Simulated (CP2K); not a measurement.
# Near-edge X-ray absorption of 1,3-dioxolane by TDDFT

Wanted: line positions and strengths at the O K edge of 1,3-dioxolane.

Calculated with CP2K 2026.2; linear-response TDDFT with core-valence separation, all-electron GAPW.

## Step 1: The starting structure

Bond lengths: C1–C2 1.504 Å, C2–O3 1.426 Å, O3–C4 1.431 Å, C1–O5 1.426 Å, C4–O5 1.431 Å, C1–H6 1.095 Å, C1–H7 1.093 Å, C2–H8 1.095 Å, C2–H9 1.093 Å, C4–H10 1.094 Å, C4–H11 1.094 Å. Angles: C1–C2–O3 103.3°, C1–C2–H8 111.6°, C1–C2–H9 113.5°, O3–C2–H8 108.1°, O3–C2–H9 110.8°, H8–C2–H9 109.4°, C2–C1–O5 103.3°, C2–C1–H6 111.6°, C2–C1–H7 113.5°, O5–C1–H6 108.1°, O5–C1–H7 110.8°, H6–C1–H7 109.4°, C2–O3–C4 104.3°, O3–C4–O5 110.3°.

## Step 2: Geometry

The start structure is a rough guess, built from the bonding pattern.

run.inp reads:

```
&GLOBAL
  PROJECT mol
  RUN_TYPE GEO_OPT
  PRINT_LEVEL LOW
  PREFERRED_DIAG_LIBRARY SCALAPACK
&END GLOBAL
&MOTION
  &GEO_OPT
    OPTIMIZER BFGS
    MAX_ITER 60
    MAX_FORCE 6.0E-4
    MAX_DR 6.0E-3
    RMS_DR 3.0E-3
  &END GEO_OPT
&END MOTION
&FORCE_EVAL
  &DFT
    BASIS_SET_FILE_NAME BASIS_MOLOPT_UZH
    POTENTIAL_FILE_NAME POTENTIAL_UZH
    CHARGE 0
    &MGRID
      CUTOFF 320
      REL_CUTOFF 40
    &END MGRID
    &SCF
      EPS_SCF 1.0E-6
      MAX_SCF 60
    &END SCF
    &XC
      &XC_FUNCTIONAL PBE
      &END XC_FUNCTIONAL
    &END XC
  &END DFT
  &SUBSYS
    &CELL
      ABC 11 11 11
      PERIODIC XYZ
    &END CELL
    &TOPOLOGY
      &CENTER_COORDINATES
      &END CENTER_COORDINATES
    &END TOPOLOGY
    &COORD
      C    -0.389200    1.002100    0.098100
      C    -1.004600   -0.369900    0.138300
      O     0.109300   -1.220800    0.402500
      C     1.217900   -0.552400   -0.206600
      O     0.854200    0.783800   -0.565900
      H    -0.175500    1.377500    1.104800
      H    -0.994400    1.734600   -0.441500
      H    -1.424600   -0.651800   -0.833400
      H    -1.769900   -0.480800    0.910400
      H     2.053300   -0.527100    0.499500
      H     1.523400   -1.095000   -1.106200
    &END COORD
    &KIND C
      BASIS_SET TZV2P-MOLOPT-PBE-GTH-q4
      POTENTIAL GTH-PBE-q4
    &END KIND
    &KIND O
      BASIS_SET TZV2P-MOLOPT-PBE-GTH-q6
      POTENTIAL GTH-PBE-q6
    &END KIND
    &KIND H
      BASIS_SET TZV2P-MOLOPT-PBE-GTH-q1
      POTENTIAL GTH-PBE-q1
    &END KIND
  &END SUBSYS
&END FORCE_EVAL
```

Started as:

```bash
OMP_NUM_THREADS=2 cp2k.psmp -i run.inp -o run.out
```

Numbers of over 12 decimals in the logs are rounded to 6 here.

The log of the run:

```text
 [... set-up and first SCF ...]
    13 DIIS/Diag.  0.26E-05    0.7     0.00000088       -52.6467391064 -2.41E-12
  *** SCF run converged in    13 steps ***
  Electronic density on regular grids:        -30.0000000003       -0.0000000003
  Core density on regular grids:               29.9999999984       -0.0000000016
  Total charge density on r-space grids:       -0.0000000019
  Total charge density g-space grids:          -0.0000000019
  Overlap energy of the core charge distribution:               1.74823e-06
[...]
Total charge density on r-space grids:        0.0000001347
  Total charge density g-space grids:           0.0000001347
  Overlap energy of the core charge distribution:               1.43514e-06
  Self energy of the core charge distribution:               -131.516304
  Core Hamiltonian energy:                                     39.221857
  Hartree energy:                                              54.044354
  Exchange-correlation energy:                                -14.399554
  Total energy:                                               -52.649645
 ENERGY| Total FORCE_EVAL ( QS ) energy [hartree]            -52.649645
```

It took 94 s on 2 threads of Arm Neoverse V2, shared host; peak memory 0.74 GiB; 2.6 min of CPU time.

The optimisation converged. Bond lengths (Å): C1–C2 1.520, C1–O5 1.443, C2–O3 1.441, O3–C4 1.433, C4–O5 1.438, C–H 1.096 to 1.104.

## Step 3: O K edge, PBEh(45%), aug-cc-pVDZ

One atom of each bonding pattern is excited: O3 (bonded to 2 C), counted 2 times.

run.inp reads:

```
&GLOBAL
  PROJECT mol
  RUN_TYPE ENERGY
  PRINT_LEVEL LOW
  PREFERRED_DIAG_LIBRARY SCALAPACK
&END GLOBAL
&FORCE_EVAL
  &DFT
    BASIS_SET_FILE_NAME EMSL_BASIS_SETS
    POTENTIAL_FILE_NAME POTENTIAL
    AUTO_BASIS RI_XAS MEDIUM
    CHARGE 0
    &MGRID
      CUTOFF 300
      REL_CUTOFF 50
      NGRIDS 5
    &END MGRID
    &QS
      METHOD GAPW
    &END QS
    &POISSON
      PERIODIC NONE
      PSOLVER WAVELET
    &END POISSON
    &SCF
      SCF_GUESS ATOMIC
      EPS_SCF 1.0E-07
      MAX_SCF 60
    &END SCF
    &XC
      &XC_FUNCTIONAL
        &HYB_GGA_XC_PBEH
          _BETA 0.45
        &END HYB_GGA_XC_PBEH
      &END XC_FUNCTIONAL
      &HF
        FRACTION 0.45
        &MEMORY
          MAX_MEMORY 3600
        &END MEMORY
      &END HF
    &END XC
    &XAS_TDP
      &DONOR_STATES
        DEFINE_EXCITED BY_INDEX
        ATOM_LIST 3
        STATE_TYPES 1s
        N_SEARCH 5
        LOCALIZE
      &END DONOR_STATES
      TAMM_DANCOFF T
      N_EXCITED 30
      GRID O 150 200
      &KERNEL
        RI_REGION 3
        &XC_FUNCTIONAL
          &HYB_GGA_XC_PBEH
            _BETA 0.45
          &END HYB_GGA_XC_PBEH
        &END XC_FUNCTIONAL
        &EXACT_EXCHANGE
          FRACTION 0.45
        &END EXACT_EXCHANGE
      &END KERNEL
    &END XAS_TDP
    &LOCALIZE
    &END LOCALIZE
  &END DFT
  &SUBSYS
    &CELL
      ABC 12 12 12
      PERIODIC NONE
    &END CELL
    &TOPOLOGY
      &CENTER_COORDINATES
      &END CENTER_COORDINATES
    &END TOPOLOGY
    &COORD
      C    -0.404790    1.016963    0.096744
      C    -1.014256   -0.375265    0.140654
      O     0.131605   -1.197587    0.437828
      C     1.243575   -0.560080   -0.203637
      O     0.858884    0.779757   -0.557714
      H    -0.251937    1.417864    1.114062
      H    -0.964352    1.740119   -0.508616
      H    -1.454818   -0.651398   -0.833596
      H    -1.751239   -0.525990    0.938310
      H     2.083251   -0.563885    0.512056
      H     1.524078   -1.080497   -1.136090
    &END COORD
    &KIND C
      BASIS_SET aug-cc-pVDZ
      POTENTIAL ALL
    &END KIND
    &KIND O
      BASIS_SET aug-cc-pVDZ
      POTENTIAL ALL
    &END KIND
    &KIND H
      BASIS_SET aug-cc-pVDZ
      POTENTIAL ALL
    &END KIND
  &END SUBSYS
&END FORCE_EVAL
```

The log of the run:

```text
[banner, memory and clock lines left out]
 [... set-up lines ...]
 [... banner ...]
 TOTAL NUMBERS AND MAXIMUM NUMBERS
  Total number of            - Atomic kinds:                                   3
                             - Atoms:                                         11
                             - Shell sets:                                    70
                             - Shells:                                        75
                             - Primitive Cartesian functions:                127
                             - Cartesian basis functions:                    179
                             - Spherical basis functions:                    169
  Maximum angular momentum of the orbital basis functions:                     2
 SCF PARAMETERS         Density guess:                                    ATOMIC
                        max_scf:                                              60
                        max_scf_history:                                       0
                        max_diis:                                              4
                        eps_scf:                                        1.00E-07
                        eps_scf_history:                                0.00E+00
                        eps_diis:                                       1.00E-01
                        eps_eigval:                                     1.00E-05
                        level_shift [a.u.]:                             0.000000
                        Mixing method:                           DIRECT_P_MIXING
                        No outer SCF
 Extrapolation method: initial_guess
 Number of electrons:                                                         40
 Number of occupied orbitals:                                                 20
 Number of molecular orbitals:                                                20
 Number of orbital functions:                                                169
 Number of independent orbital functions:                                    169
 SCF WAVEFUNCTION OPTIMIZATION
  Step     Update method      Time    Convergence         Total energy    Change
     1 P_Mix/Diag. 0.40E+00    9.1     0.53655126      -269.3559030189 -2.69E+02
     2 P_Mix/Diag. 0.40E+00    2.0     0.31467023      -268.6665961295  6.89E-01
     3 P_Mix/Diag. 0.40E+00    2.0     0.19131248      -268.3704726837  2.96E-01
     4 P_Mix/Diag. 0.40E+00    2.0     0.11699579      -268.2369774806  1.33E-01
     5 P_Mix/Diag. 0.40E+00    2.0     0.07166914      -268.1732655098  6.37E-02
     6 DIIS/Diag.  0.39E-02    2.0     0.04574709      -268.1411149067  3.22E-02
     7 DIIS/Diag.  0.48E-03    2.0     0.00086350      -268.1019218224  3.92E-02
     8 DIIS/Diag.  0.37E-03    2.0     0.00020079      -268.1019224678 -6.45E-07
     9 DIIS/Diag.  0.20E-03    2.0     0.00007528      -268.1019225327 -6.50E-08
    10 DIIS/Diag.  0.37E-04    2.0     0.00002795      -268.1019225683 -3.56E-08
    11 DIIS/Diag.  0.35E-05    2.1     0.00000220      -268.1019225727 -4.38E-09
    12 DIIS/Diag.  0.17E-05    2.0     0.00000078      -268.1019225727 -4.07E-11
    13 DIIS/Diag.  0.14E-05    2.0     0.00000057      -268.1019225727 -2.67E-12
    14 DIIS/Diag.  0.56E-06    2.0     0.00000020      -268.1019225727 -1.31E-12
    15 DIIS/Diag.  0.41E-07    2.0     0.00000003      -268.1019225727 -1.14E-13
  *** SCF run converged in    15 steps ***
  Electronic density on regular grids:        -30.6795040628        9.3204959372
  Core density on regular grids:               40.0000000000       -0.0000000000
  Hard and soft densities (Lebedev):         -184.5458775469     -175.2253812699
  Total Rho_soft + Rho1_hard - Rho1_soft      -40.0000003398
  Total charge density (r-space):              -0.0000003398
  Total Rho_soft + Rho0_soft (g-space):        -0.0000004173
  Overlap energy of the core charge distribution:               4.01269e-06
  Self energy of the core charge distribution:               -241.621324
  Core Hamiltonian energy:                                    -32.028798
  Hartree energy:                                              81.281878
  Exchange-correlation energy:                                 -8.756426
  Hartree-Fock Exchange energy:                               -15.354227
  GAPW| Exc from hard and soft atomic rho1:                   -11.298052
  GAPW| local Eh = 1 center integrals:                        -40.324978
  Total energy:                                              -268.101923
  !===========================================================================!
  !                              XAS TDP                                      !
  !    Starting TDDFPT driven X-rays absorption spectroscopy calculations     !
  !===========================================================================!
  # Create and initialize the XAS_TDP environment
 LOCALIZE| The spread relative to a set of orbitals is computed
 LOCALIZE| Orbitals to be localized: Those with index between          1 and        5
 LOCALIZE| Spread defined by the Berry phase operator
 LOCALIZE| Optimal unitary transformation generated by Jacobi algorithm
  XAS_TDP| Reference calculation: Restricted Closed-Shell Kohn-Sham
  XAS_TDP| Tamm-Dancoff Approximation (TDA): On
  XAS_TDP| Transition Dipole Representation: VELOCITY
  XAS_TDP| EPS_PGF_XAS: 1.0E-05 (= EPS_PGF_ORB)
  XAS_TDP| EPS_FILTER: 1.0E-10
  XAS_TDP| Radial Grid(s) Info: Kind,  na,  nr
                                   O, 150, 200
  XAS_TDP| RI Region's Radius:  3.00 Ang
  XAS_TDP| XC Kernel Functional(s) used for the kernel:
 [... set-up lines ...]
  XAS_TDP| Exact Exchange Kernel: Yes
  EXACT_EXCHANGE| Scale: 0.450
  EXACT_EXCHANGE| Potential : Coulomb
  EXACT_EXCHANGE| EPS_SCREENING: 1.0E-08
  XAS_TDP| Overlap matrix occupation:  1.00
  # Localizing core orbitals for better identification
    Spread Functional     sum_in -w_i ln(|z_in|^2)    sum_in w_i(1-|z_in|^2)
                          sum_in w_i(1-|z_in|^2)/n
    Initial Spread (Berry) :                 1.7701430613        1.7406338304
                                             0.3481267661
    Localization by iterative Jacobi rotation
    Localization  for spin   1 converged in      2 iterations
    Spread Functional     sum_in -w_i ln(|z_in|^2)    sum_in w_i(1-|z_in|^2)
                          sum_in w_i(1-|z_in|^2)/n
    Total Spread (Berry) :                   0.4020532170        0.4016089674
                                             0.0803217935
  # Diagonalize localized MOs wrt the KS matrix in the subspace of each excited
    atom for better donor state identification.
  # Assign the relevant subset of the    5  lowest energy MOs to excited atoms
                    Associated    Associated        Distance to   MO spread (Ang^2)
  Spin  MO index    atom index     atom kind    MO center (Ang)   -w_i ln(|z_ij|^2)
     1         1             3             O          1.149E-04           1.498E-02
  # Integrating the xc kernel on the atomic grids ...
      Excited atom, natoms in RI_REGION:
                 3                   10
  # Computing the RI 3-center Coulomb integrals ...
  # Computing the RI 3-center Exchange integrals for batch    1(/   1) of 1 atoms of kind: O
  # Start of calculations for donor state of type 1s for atom   3 of kind O
    The following localized MO(s) have been associated with the donor state(s)
    based on the overlap with the components of a minimal STO basis:
                                             Spin   MO index     overlap(sum)
                                                1          1          0.99658
    The next best overlap for spin 1 is 0.00000 for MO with index    1
    Mulliken population analysis retricted to the associated MO(s) yields:
                                                  Spin  MO index     charge
                                                     1         1      0.997
    Calculations done:
    First singlet XAS excitation energy (eV):                531.732007
  !===========================================================================!
  !     End of TDDFPT driven X-rays absorption spectroscopy calculations      !
  !===========================================================================!
 ENERGY| Total FORCE_EVAL ( QS ) energy [hartree]           -268.101923
```

The job ended after 43 s (2 threads; peak memory 1.6 GiB; 74 s of CPU time).

169 basis functions. The leading line of an atom is its first one with 35 % of the strongest within 2.5 eV of its lowest line over the strength cut. The first lines with a strength over 0.0015, states within 0.01 eV together:

```csv
atom,energy (eV),states,"strength, one atom"
"O3 (bonded to 2 C), 2 alike",531.73,1,0.0214
,531.84,1,0.0075
,532.30,1,0.0225
,532.70,1,0.0065
,532.83,1,0.0061
,533.32,1,0.0024
,533.82,1,0.0061
```

On this uncorrected scale the thresholds (GW2X ionisation energy less its shift, from the run below) lie at O3 533.5 eV; lines above them are discretised continuum.

Broadened with Gaussians of full width 0.5 eV, alike atoms added (oscillator strength per eV; rows of zeros left out):

```csv
E (eV),sum
531.25,0.007
531.50,0.052
531.75,0.108
532.00,0.089
532.25,0.095
532.50,0.079
532.75,0.056
533.00,0.030
533.25,0.014
533.50,0.016
533.75,0.028
534.00,0.038
534.25,0.049
534.50,0.043
534.75,0.019
535.00,0.012
535.25,0.010
535.50,0.013
535.75,0.022
536.00,0.038
536.25,0.048
536.50,0.022
536.75,0.007
537.00,0.006
537.25,0.007
537.50,0.017
537.75,0.032
538.00,0.020
538.25,0.005
538.50,0.003
538.75,0.012
539.00,0.015
```

## Step 4: GW2X correction, O K edge

Changed: GW2X switched on. The orbitals of the earlier run with this functional and basis are copied in, so most of the SCF is skipped.

Changes to run.inp since step 3:

```diff
@@ -25,3 +25,3 @@
     &SCF
-      SCF_GUESS ATOMIC
+      SCF_GUESS RESTART
       EPS_SCF 1.0E-07
@@ -64,2 +64,4 @@
       &END KERNEL
+      &GW2X
+      &END GW2X
     &END XAS_TDP
```

The log of the run:

```text
 [... SCF ...]
 Total energy:                                              -268.101923
 [...]
  # Start of calculations for donor state of type 1s for atom   3 of kind O
    The following localized MO(s) have been associated with the donor state(s)
    based on the overlap with the components of a minimal STO basis:
                                             Spin   MO index     overlap(sum)
                                                1          1          0.99658
    The next best overlap for spin 1 is 0.00000 for MO with index    1
    Mulliken population analysis retricted to the associated MO(s) yields:
                                                  Spin  MO index     charge
                                                     1         1      0.997
    - GW2X correction for donor MO with spin  1 and MO index    1:
                             iteration                convergence (eV)
                                     1                       17.343269
                                     2                        4.173587
                                     3                        0.090924
                                     4                        0.000037
      Final GW2X shift for this donor MO (eV):   4.901795
    Calculations done:
    First singlet XAS excitation energy (eV):                536.633800
    Ionization potentials for XPS (GW2X):                    538.378702
  !===========================================================================!
  !     End of TDDFPT driven X-rays absorption spectroscopy calculations      !
  !===========================================================================!
 ENERGY| Total FORCE_EVAL ( QS ) energy [hartree]           -266.813722
```

The job ended after 16 s (2 threads; peak memory 1.6 GiB).

The closing ENERGY line (-266.814 Ha) differs from the SCF total energy (-268.102 Ha); it is printed after the GW2X step and isn't used here.

Against PBEh(45%) in aug-cc-pVDZ, the leading line moves by +4.90 eV, to 536.63 eV.

```csv
atom,GW2X shift (eV),core ionisation energy (eV),leading line (eV),term value (eV)
O3,4.90,538.38,536.63,1.75
```

## Step 5: Another functional, O K edge

Changed: functional from PBEh(45%) to PBEh(60%).

Changes to run.inp since step 3:

```diff
@@ -32,3 +32,3 @@
         &HYB_GGA_XC_PBEH
-          _BETA 0.45
+          _BETA 0.60
         &END HYB_GGA_XC_PBEH
@@ -36,3 +36,3 @@
       &HF
-        FRACTION 0.45
+        FRACTION 0.6
         &MEMORY
@@ -57,3 +57,3 @@
           &HYB_GGA_XC_PBEH
-            _BETA 0.45
+            _BETA 0.60
           &END HYB_GGA_XC_PBEH
@@ -61,3 +61,3 @@
         &EXACT_EXCHANGE
-          FRACTION 0.45
+          FRACTION 0.6
         &END EXACT_EXCHANGE
```

The log of the run:

```text
 [... SCF ...]
 Total energy:                                              -268.117941
 [...]
  # Start of calculations for donor state of type 1s for atom   3 of kind O
    The following localized MO(s) have been associated with the donor state(s)
    based on the overlap with the components of a minimal STO basis:
                                             Spin   MO index     overlap(sum)
                                                1          1          0.99700
    The next best overlap for spin 1 is 0.00000 for MO with index    1
    Mulliken population analysis retricted to the associated MO(s) yields:
                                                  Spin  MO index     charge
                                                     1         1      0.997
    Calculations done:
    First singlet XAS excitation energy (eV):                537.634809
  !===========================================================================!
  !     End of TDDFPT driven X-rays absorption spectroscopy calculations      !
  !===========================================================================!
 ENERGY| Total FORCE_EVAL ( QS ) energy [hartree]           -268.117941
```

It took 43 s on 2 threads; peak memory 1.6 GiB.

Against PBEh(45%) in aug-cc-pVDZ, the leading line moves by +5.90 eV, to 537.63 eV; the strength of O3's goes from 0.0214 to 0.0486. The next line of O3 over the strength cut lies 0.57 eV higher, against 0.11.

[end of part 1 of 2]

[Banner, clock and machine lines of the logs are left out without a mark of their own.]

[Logs are printed without paths, hosts, clocks, repeated set-up lines and the standing remarks that a program may print on its own settings, such as how far it seeks lower states.]

[Hosts, paths, dates, database ids (printed as entryN), source tags and the programs' standing remarks are cut or masked in the printed files.]
